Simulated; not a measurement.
# Al(111) with 4 layers of random Al-Ru, 2x2: scattering by chemical disorder

Wanted: resistance against the alloy's length, first Al(111) with 4 layers of random Al-Ru, 2x2.

Method: plane-wave DFT, PBE, PAW files; ballistic transport by layer matching (Landauer), zero bias; PAW set soft_1.

Most raw output is cut from this account.

## 1. The structure

The cell holds 40 atoms: 36 Al and 4 Ru. Cell: a = 5.725 Å, b = 5.725 Å, c = 23.429 Å, α = 93.5°, β = 86.5°, γ = 120.0°. It derives from Al. Regions: lead, 24 atoms (24 Al); scattering region, 16 atoms (4 Ru and 12 Al). The structure is stacked along c, and the current runs across the ab planes.

## 2. With 4 alloy layers

In 4 layers a share of 0.25 of the sites is given to Ru at random. The layers about the cell's end stay perfect and serve as the lead. Disorder leaves little or no symmetry, which makes such runs dear. Energies from -0.05 to 0.05 eV in steps of 0.05 eV are too few for the program's thermal sum, so it prints no conductance; for a metal the transmission near the Fermi level serves, at a fraction of the cost.

The input, input.yaml:

```yaml
crystal:
  lattice:
    - [5.7246940741, 0.0, 0.0]
    - [-2.862347037, 4.957730497, 0.0]
    - [1.4311735185, -0.8262884162, 23.3709656917]
  atoms:
    - { symbol: Al, position: [0.9916666667, 0.0083333333, 0.05] }
    - { symbol: Al, position: [0.9916666667, 0.5083333333, 0.05] }
    - { symbol: Al, position: [0.4916666667, 0.0083333333, 0.05] }
    - { symbol: Al, position: [0.4916666667, 0.5083333333, 0.05] }
    - { symbol: Al, position: [0.1416666667, 0.3583333333, 0.15] }
    - { symbol: Al, position: [0.1416666667, 0.8583333333, 0.15] }
    - { symbol: Al, position: [0.6416666667, 0.3583333333, 0.15] }
    - { symbol: Al, position: [0.6416666667, 0.8583333333, 0.15] }
[... 28 atom lines left out ...]
    - { symbol: Al, position: [0.8416666667, 0.1583333333, 0.95] }
    - { symbol: Al, position: [0.8416666667, 0.6583333333, 0.95] }
    - { symbol: Al, position: [0.3416666667, 0.1583333333, 0.95] }
    - { symbol: Al, position: [0.3416666667, 0.6583333333, 0.95] }
kpoints:
  mp_grid: { grid: [5, 5, 1] }
hamiltonian:
  xc: pbe
  pseudopotentials: { kind: paw, paw: { folder: soft_1 } }
scf:
  occupations: { method: fermi_dirac, width: 0.1 }
output:
  transmission:
    leads: [[0, 4]]
    kmesh: [10, 10]
    e_range: [-0.05, 0.05]
    de: 0.05
  write_potential: true
  write_density: true
  volumetric_format: npy
```

Command:

```sh
dft run input.yaml --threads 4 --pin off --max-ram 15360MiB --backend cpu --events-out ev --progress --plain --runs-dir out
```

Elapsed: 4 min, on 4 threads of Arm Neoverse V1, shared host; peak memory 2 GiB.

This step gave:

- free energy: -42868.7113 eV
- energy at zero smearing: -42868.3739 eV
- Fermi energy: 8.904 eV
- cell area: 28.38 Å²
- transmission per spin nearest the Fermi level: 2.053
- open channels per spin nearest the Fermi level: 5.59
- step of the lead's potential: 25.3 meV

Per spin. The transmission, zone mean by energy, zero at the Fermi level:

| energy (eV) | transmission, zone mean |
| --- | --- |
| -0.0500 | 2.07 |
| 0.0000 | 2.05 |
| 0.0500 | 2.03 |

Per spin. Table of open channels, zone mean, lead by energy, zero at the Fermi level:

```csv
energy (eV),"open channels, zone mean, lead"
-0.0500,5.41
0.0000,5.59
0.0500,5.43
```

Transmission over k1 and k2. At 0.0000 eV from the Fermi level.

Values, 10 rows by 10 columns:
```
2.25 2.57 2.22 1.99 2.13 2.34 2.26 1.88 1.96 1.67
2.20 2.22 2.31 2.33 2.11 2.37 2.10 2.11 1.81 1.96
2.15 1.99 2.33 1.88 1.78 1.86 2.06 2.06 2.11 1.88
2.36 2.13 2.11 1.78 1.35 1.44 1.67 2.06 2.10 2.26
2.06 2.34 2.37 1.86 1.44 0.86 1.44 1.86 2.37 2.34
2.36 2.26 2.10 2.06 1.67 1.44 1.35 1.78 2.11 2.13
2.15 1.88 2.11 2.06 2.06 1.86 1.78 1.88 2.33 1.99
2.20 1.96 1.81 2.11 2.10 2.37 2.11 2.33 2.31 2.22
2.25 1.67 1.96 1.88 2.26 2.34 2.13 1.99 2.22 2.57
2.09 2.25 2.20 2.15 2.36 2.06 2.36 2.15 2.20 2.25
```
Columns: k1 (b1) from -0.5 to 0.4; rows upwards: k2 (b2) from -0.5 to 0.4.

Open channels over k1 and k2. At 0.0000 eV from the Fermi level.

Ten even steps from '0' (3.00) to '9' (8.00):
```
4669664020
2648846222
2988888920
4688668864
2648686846
4468866886
2029888889
2222648846
4020466966
2422424224
```
Columns: k1 (b1) from -0.5 to 0.4; rows upwards: k2 (b2) from -0.5 to 0.4.

Over the solved energies the transmission per spin lies between 2.03 and 2.07, out of 5.48 channels of the lead on average (up to 5.59). The log calls the step of a lead's potential too much.

## 3. With 8 alloy layers

In 8 layers a share of 0.25 of the sites is given to Ru at random. A fresh draw is used; the growth of the resistance with length is what counts.

System of this step: Al(111) with 8 layers of random Al-Ru, 2x2. The cell holds 56 atoms: 48 Al and 8 Ru. Its edges and angles: a = 5.725 Å, b = 5.725 Å, c = 32.761 Å, α = 87.5°, β = 92.5°, γ = 120.0°. It derives from Al. Regions: lead, 24 atoms (24 Al); scattering region, 32 atoms (24 Al and 8 Ru). The structure is stacked along c, and the current runs across the ab planes.

The input, input.yaml:

```yaml
crystal:
  lattice:
    - [5.7246940741, 0.0, 0.0]
    - [-2.862347037, 4.957730497, 0.0]
    - [-1.4311735185, 0.8262884162, 32.7193519684]
  atoms:
    - { symbol: Al, position: [0.005952381, 0.994047619, 0.0357142857] }
    - { symbol: Al, position: [0.005952381, 0.494047619, 0.0357142857] }
    - { symbol: Al, position: [0.505952381, 0.994047619, 0.0357142857] }
    - { symbol: Al, position: [0.505952381, 0.494047619, 0.0357142857] }
    - { symbol: Al, position: [0.1845238095, 0.3154761905, 0.1071428571] }
    - { symbol: Al, position: [0.1845238095, 0.8154761905, 0.1071428571] }
    - { symbol: Al, position: [0.6845238095, 0.3154761905, 0.1071428571] }
    - { symbol: Al, position: [0.6845238095, 0.8154761905, 0.1071428571] }
[... 44 atom lines left out ...]
    - { symbol: Al, position: [0.3273809524, 0.1726190476, 0.9642857143] }
    - { symbol: Al, position: [0.3273809524, 0.6726190476, 0.9642857143] }
    - { symbol: Al, position: [0.8273809524, 0.1726190476, 0.9642857143] }
    - { symbol: Al, position: [0.8273809524, 0.6726190476, 0.9642857143] }
kpoints:
  mp_grid: { grid: [5, 5, 1] }
hamiltonian:
  xc: pbe
  pseudopotentials: { kind: paw, paw: { folder: soft_1 } }
scf:
  occupations: { method: fermi_dirac, width: 0.1 }
output:
  transmission:
    leads: [[0, 4]]
    kmesh: [10, 10]
    e_range: [-0.05, 0.05]
    de: 0.05
  write_potential: true
  write_density: true
  volumetric_format: npy
```

Elapsed: 10 min, on 4 threads; peak memory 4.1 GiB.

Numbers from this step:

- free energy: -72834.1918 eV
- energy at zero smearing: -72833.5916 eV
- Fermi energy: 9.285 eV
- transmission per spin nearest the Fermi level: 1.380
- step of the lead's potential: 19 meV

Per spin. The transmission, zone mean by energy, zero at the Fermi level:

```csv
energy (eV),"transmission, zone mean"
-0.0500,1.38
0.0000,1.38
0.0500,1.37
```

Over the solved energies the transmission per spin lies between 1.37 and 1.38, out of 5.49 channels of the lead on average (up to 5.59).

## 4. With 12 alloy layers

In 12 layers a share of 0.25 of the sites is given to Ru at random. A fresh draw is used; the growth of the resistance with length is what counts.

System of this step: Al(111) with 12 layers of random Al-Ru, 2x2. The cell holds 72 atoms: 60 Al and 12 Ru. Its edges and angles: a = 5.725 Å, b = 5.725 Å, c = 42.068 Å, α = 90.0°, β = 90.0°, γ = 120.0°. It derives from Al. Regions: lead, 24 atoms (24 Al); scattering region, 48 atoms (36 Al and 12 Ru). The structure is stacked along c, and the current runs across the ab planes.

The input, input.yaml:

```yaml
crystal:
  lattice:
    - [5.7246940741, 0.0, 0.0]
    - [-2.862347037, 4.957730497, 0.0]
    - [0.0, 0.0, 42.0677382451]
  atoms:
    - { symbol: Al, position: [0.0, 0.0, 0.0277777778] }
    - { symbol: Al, position: [0.0, 0.5, 0.0277777778] }
    - { symbol: Al, position: [0.5, 0.0, 0.0277777778] }
    - { symbol: Al, position: [0.5, 0.5, 0.0277777778] }
    - { symbol: Al, position: [0.1666666667, 0.3333333333, 0.0833333333] }
    - { symbol: Al, position: [0.1666666667, 0.8333333333, 0.0833333333] }
    - { symbol: Al, position: [0.6666666667, 0.3333333333, 0.0833333333] }
    - { symbol: Al, position: [0.6666666667, 0.8333333333, 0.0833333333] }
[... 60 atom lines left out ...]
    - { symbol: Al, position: [0.3333333333, 0.1666666667, 0.9722222222] }
    - { symbol: Al, position: [0.3333333333, 0.6666666667, 0.9722222222] }
    - { symbol: Al, position: [0.8333333333, 0.1666666667, 0.9722222222] }
    - { symbol: Al, position: [0.8333333333, 0.6666666667, 0.9722222222] }
kpoints:
  mp_grid: { grid: [5, 5, 1] }
hamiltonian:
  xc: pbe
  pseudopotentials: { kind: paw, paw: { folder: soft_1 } }
scf:
  occupations: { method: fermi_dirac, width: 0.1 }
output:
  transmission:
    leads: [[0, 4]]
    kmesh: [10, 10]
    e_range: [-0.05, 0.05]
    de: 0.05
  write_potential: true
  write_density: true
  volumetric_format: npy
```

Wall time 14 min (4 threads); peak memory 6.7 GiB; 49 min of CPU time.

This step gave:

| Item | Value |
| --- | --- |
| free energy | -102802.3473 eV |
| energy at zero smearing | -102801.6108 eV |
| Fermi energy | 9.515 eV |
| transmission per spin nearest the Fermi level | 0.9269 |
| open channels per spin nearest the Fermi level | 5.53 |
| step of the lead's potential | 18.8 meV |

Per spin. The transmission, zone mean by energy, zero at the Fermi level:

| energy (eV) | transmission, zone mean |
| --- | --- |
| -0.0500 | 0.813 |
| 0.0000 | 0.927 |
| 0.0500 | 0.919 |

Over the solved energies the transmission per spin lies between 0.813 and 0.927, out of 5.47 channels of the lead on average (up to 5.59).

## 5. Resistance against length

This step: plane-wave DFT, PBE, PAW files; ballistic transport by layer matching (Landauer), zero bias; residual resistivity from the slope of the area resistance, atoms on the host's lattice; PAW set soft_1.

Numbers from this step:

```yaml
resistivity: 125.4 µΩ cm
intercept: -0.1546 fΩ m²
scatter_about_the_fit: 0.1412 fΩ m²
```

Resistance, by row:

```
run  length (Å)       T  channels N  RA (fΩ m²)
 n4       9.348    2.05       5.477       1.118
 n8        18.7   1.378        5.49       1.991
n12       28.05  0.8864        5.47       3.463
```

Area resistance against length of the alloy:

```
length of the alloy (Å)  area resistance (fΩ m²)
                   9.35                     1.12
                  18.70                     1.99
                  28.05                     3.46
```

The area resistance goes from 1.1 to 3.5 fΩ m² between 9.3 and 28.0 Å, a slope of 125 µΩ cm.

By hand from the end points: (3.463 − 1.118) fΩ m² / (28.05 − 9.35) Å = 125 µΩ cm, since 1 fΩ m² per Å is 1000 µΩ cm.

## 6. Results

```
resistivity from the slope  : 125 µΩ cm
area resistance over 9.35 Å : 1.12 fΩ m²
area resistance over 18.7 Å : 1.99 fΩ m²
area resistance over 28.0 Å : 3.46 fΩ m²
```

What this shows: The slope gives 125 µΩ cm. The points scatter by 0.14 fΩ m² about the line, with one random draw a length in a 2x2 cell, so the slope is a rough value. Read with a model of isotropic scattering on a spherical Fermi surface and the lead's 1.5×10¹⁵ S/m², this slope means a mean free path near 4.0 Å; over these lengths the model's slope is within 3 % of its bulk resistivity, though a free path of a few ångströms strains the picture. The atoms sit on the host's lattice, so scattering by size misfit is left out. A lead's potential steps by up to 25 meV from period to period, which the log calls too much, so longer leads could move the result.

[Logs are printed without paths, hosts, clocks, repeated set-up lines and the standing remarks that a program may print on its own settings, such as how far it seeks lower states.]

[Hosts, paths, dates, database ids (printed as entryN), source tags and the programs' standing remarks are cut or masked in the printed files.]
